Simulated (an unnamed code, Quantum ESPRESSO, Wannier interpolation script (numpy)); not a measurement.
# free-standing triangular Nb monolayer, spacing 2.603 A: intrinsic spin Hall effect, part 2 of 2

Wanted: a Wannier model of free-standing triangular Nb monolayer, spacing 2.603 A with spin–orbit coupling and its spin Hall conductivity.

unnamed code; PBE, plane waves, spinors with spin–orbit coupling; Wannier interpolation.

So far. Step 2 (SCF on spinors): The moments are lost. Step 3 (Overlaps and projections): The run wrote the overlaps, projections and energies for the next step.

## Step 4: Interpolation on dense meshes

Level of this step: Wannier interpolation of PBE plane-wave DFT on spinors with spin-orbit coupling, norm-conserving fully relativistic potentials; rigid bands, intrinsic parts; majority spin along the axis (Wannier interpolation script (numpy)).

The spin Berry curvature peaks sharply where spin–orbit coupling splits states near the Fermi energy, so the sum is repeated on finer meshes, and a temperature smooths the occupation step.

A script picks the subspace from the projections, lowers the spread by a short descent, and takes spin and orbital operators from the orthonormalised projections. Pairs of states closer than 0.02 eV are damped in the spin and orbital sums (the key broadening serves the optics alone). Meshes are rounded to multiples of the Wannier mesh, and the results are averaged over the point group, which imposes its zeros and equalities. The tops of the windows are set anew from the energies on the Wannier mesh. The key l_leaves_out drops the listed p shells from the orbital operator. The cell holds 14.0 Å along the normal, vacuum included. Logs give S/cm of that cell; tables and results give the sheet's conductance, and components with a current or field along the normal have no meaning. The axis is that of the majority spin, which the programs print as a positive magnetization.

Input file berry.in:

```
seed = w
model = projections
fermi_energy = 0.36029
temperature = 200
threads = 2
electrons = 5
meshes = 72 72 1  156 156 1  234 234 1
reduce_mesh = true
outer_window = -4.31 37.64
frozen_window = -4.31 3.36
subspace_iterations = 15
spread_steps = 150
start = atomic
l_leaves_out = 2  # p shells of the metals
broadening = 0.2
bands_file = bands.tsv
path = 0 0 0  0.50000001 -1.4e-08 0  0.33333334 0.33333331 0  0 0 0
check_window = 1.5
```

The run is started by

```console
python berry.py berry.in
```

What it wrote:

```text
Wannier interpolation of Berry-phase quantities

 bands 114, functions 18, k-points 36 (6 6 1), neighbours 8
 states in the outer window: 88 to 104; frozen: 6 to 10
 subspace: Omega_I = 19.3962 A^2 after 15 iterations; least singular value of the projections 1.53e-02; spread descent 150 steps; share on the trial orbitals 0.9255
 total spread 27.4623 A^2
   n      centre (A)                     spread (A^2)
   1    0.0144    0.0109    5.8279     1.3553
   2   -0.0134    0.0127    8.1721     1.3549
   3    0.0130    0.0099    8.1722     1.3554
   4   -0.0119    0.0114    5.8278     1.3547
   5   -0.0416    0.0007    6.9236     2.5893
   6    0.0385    0.0008    7.0860     2.5869
[...]
sums are averaged over 48 operations of the point group (24 with time reversal)
 Fermi level of the model for 5 electrons at 200 K: 0.2930 eV (-67 meV from the typed one)

 bands on the path within 1.5 eV of the Fermi level: miss against the run's own, r.m.s. 25.3 meV, largest 78 meV (394 levels)
 model ready after 5 s

 anomalous Hall conductivity at the Fermi level (S/cm)
   mesh            T = 0: yz          zx          xy    |  T: yz          zx          xy       seconds   points summed
   72   72    1          0.0         0.0         0.0  |         0.0         0.0         0.0       1.6      5184
  156  156    1          0.0         0.0         0.0  |         0.0         0.0         0.0       0.9      2520
  234  234    1          0.0         0.0         0.0  |         0.0         0.0         0.0       1.7      5292
 mesh 72 72 1: spin Hall z:xy x:yz y:zx    -120.9      -1.0       0.1; orbital    1115.9    -483.7     415.5; Nernst   0.000   0.000   0.000
 mesh 156 156 1: spin Hall z:xy x:yz y:zx    -123.4      -1.0       0.2; orbital    1116.0    -484.5     413.2; Nernst   0.000   0.000   0.000
 mesh 234 234 1: spin Hall z:xy x:yz y:zx    -124.3      -1.0       0.1; orbital    1116.1    -484.7     412.3; Nernst   0.000   0.000   0.000
 largest part removed by the averaging on the shifted mesh 72 72 1 (noise of model and mesh): ahc 1, shc 2, ohc 6

 at the Fermi level, T = 200 K: states below 4.999, density of states 1.314 /eV a cell
[...]
plasma energies xx yy zz (eV):    5.466    5.466    0.000
[...]
spin Hall conductivity ((hbar/e) S/cm); rows current, columns field
   x         0.0        0.0        0.0
             0.0        0.0       -1.0
             0.0       -0.1        0.0
   y         0.0        0.0        1.0
             0.0        0.0        0.0
             0.1        0.0        0.0
   z         0.0     -124.3        0.0
           124.3        0.0        0.0
             0.0        0.0        0.0
 orbital (atom-centred) Hall conductivity ((hbar/e) S/cm); rows current, columns field
   x         0.0        0.0        0.0
             0.0        0.0     -484.7
             0.0     -412.3        0.0
   y         0.0        0.0      484.7
             0.0        0.0        0.0
           412.3        0.0        0.0
   z         0.0     1116.1        0.0
         -1116.1        0.0        0.0
             0.0        0.0        0.0
[...]
done after 9 s
```

Elapsed: 9.7 s, on 2 threads of Arm Neoverse V1, shared host; peak memory 0.33 GiB.

Counting electrons on the dense mesh moves the Fermi energy by -67 meV from the typed one; the mesh and smearing of the self-consistent run and the miss of the model all enter. All sums of the script use the moved value.

The model follows the run's bands within 1.5 eV of the Fermi energy to 25 meV r.m.s. and 78 meV at worst, inside the 50 and 400 meV that were set as limits.

Wannier model against the run's bands. Electronic bands along the path, in eV, zero at the Fermi level of the self-consistent run; # counts the bands kept:

```csv
point,#1,#2,#3,#4,#5,#6,#7,#8
Γ,-4.52,-4.52,-1.73,-1.73,0.34,0.34,0.42,0.42
0.47 of the way,-3.00,-2.99,-0.87,-0.87,-0.67,-0.67,0.13,0.13
M,-4.35,-4.35,-2.74,-2.74,2.01,2.01,3.38,3.38
0.53 of the way,-2.67,-2.67,-2.17,-2.17,1.12,1.13,2.23,2.24
K,-0.97,-0.97,-0.92,-0.92,0.05,0.05,0.16,0.16
0.47 of the way,-1.71,-1.71,-1.49,-1.49,-0.98,-0.98,0.33,0.33
Γ,-4.52,-4.52,-1.73,-1.73,0.34,0.34,0.42,0.42
```

The same for DFT:

```csv
point,#1,#2,#3,#4,#5,#6,#7,#8
Γ,-4.52,-4.52,-1.73,-1.73,0.34,0.34,0.42,0.42
M,-4.35,-4.35,-2.74,-2.74,2.01,2.01,3.18,3.18
K,-0.97,-0.97,-0.92,-0.92,0.04,0.04,0.16,0.16
Γ,-4.52,-4.52,-1.73,-1.73,0.34,0.34,0.42,0.42
```

On the meshes from coarse to fine the spin Hall component z:xy at 200 K reads -0.437, -0.446 and -0.449 (hbar/e) e²/h. The last step changes it by under 1 %, so at the Fermi energy the sum has settled for this model.

T = 200 K, mesh [234, 234, 1]. Table of spin Hall conductivity, z:xy by shift of the Fermi energy, zero at the neutral filling:

shift of the Fermi energy (eV), spin Hall conductivity, z:xy ((hbar/e) e²/h) and a bar from the least value:
```
    -1.50       1.35 ##############################
    -1.40       0.70 #######################
    -1.35       0.33 ##################
    -1.25      -0.03 ##############
    -1.20      -0.13 #############
    -1.10      -0.12 #############
    -1.00      -0.23 ############
    -0.95      -0.45 #########
    -0.85      -1.27 
    -0.75      -0.33 ###########
    -0.70      -0.11 #############
    -0.60       0.03 ###############
    -0.55       0.15 ################
    -0.45       0.32 ##################
    -0.35      -0.12 #############
    -0.30      -0.17 #############
    -0.20      -0.21 ############
    -0.10      -0.29 ###########
    -0.05      -0.35 ###########
     0.00      -0.45 #########
     0.05      -0.63 #######
     0.10      -0.94 ####
     0.20      -1.17 #
     0.30      -0.85 #####
     0.35      -0.87 #####
     0.45      -1.10 ##
     0.55      -1.01 ###
     0.60      -0.77 ######
     0.70      -0.40 ##########
     0.75      -0.32 ###########
     0.85      -0.20 ############
     0.95      -0.12 #############
     1.00      -0.09 ##############
     1.10      -0.04 ##############
     1.20       0.01 ###############
     1.25       0.03 ###############
     1.35       0.10 ################
     1.40       0.15 ################
     1.50       0.43 ###################
```

## Step 5: By hand

The log gives -124.3 (ħ/e) × S/cm for a cell 14.00 Å high. A sheet's conductance is that value times the height: -124.3 S/cm × 14.00×10⁻⁸ cm = -1.740×10⁻⁵ S. One quantum is e²/h = 3.874×10⁻⁵ S, so the sheet carries -0.449 (ħ/e) × e²/h, whatever the vacuum.

## Step 6: Summary of results

```yaml
state: non-magnetic
spin_hall_conductivity_z_xy_spin_current_field_at_200_k: -0.449 (hbar/e) e²/h
wannier_functions: 18, miss along the path 25 meV r.m.s. near the Fermi energy
```

In words: The spin Hall conductivity z:xy is -0.449 (hbar/e) e²/h. Within ±1.0 eV this spin Hall component is largest in size, about -1.3, with the Fermi energy shifted by -0.85 eV, and it changes sign in that range; away from zero shift the mesh wasn't checked. Only the intrinsic part is computed; wherever there are carriers, scattering adds side-jump and skew parts of either sign. The typed moments were lost or fell under 0.15 μB, so the values are those of a state taken as non-magnetic. The atoms were not relaxed.

[Logs and program files are shortened in this print: banners, set-up blocks, solver, clock and traceback lines can be left out without a mark of their own.]

[Logs are printed without paths, hosts, clocks, repeated set-up lines and the standing remarks that a program may print on its own settings, such as how far it seeks lower states.]

[Hosts, paths, dates, database ids (printed as entryN), source tags and the programs' standing remarks are cut or masked in the printed files.]

[Where a cell is said to come from a database of computed structures, the database is the Materials Project.]

[Lattice constants of own cells that a recipe calls measured were typed without a cited source.]

[This study's Quantum ESPRESSO runs used version 7.5.]
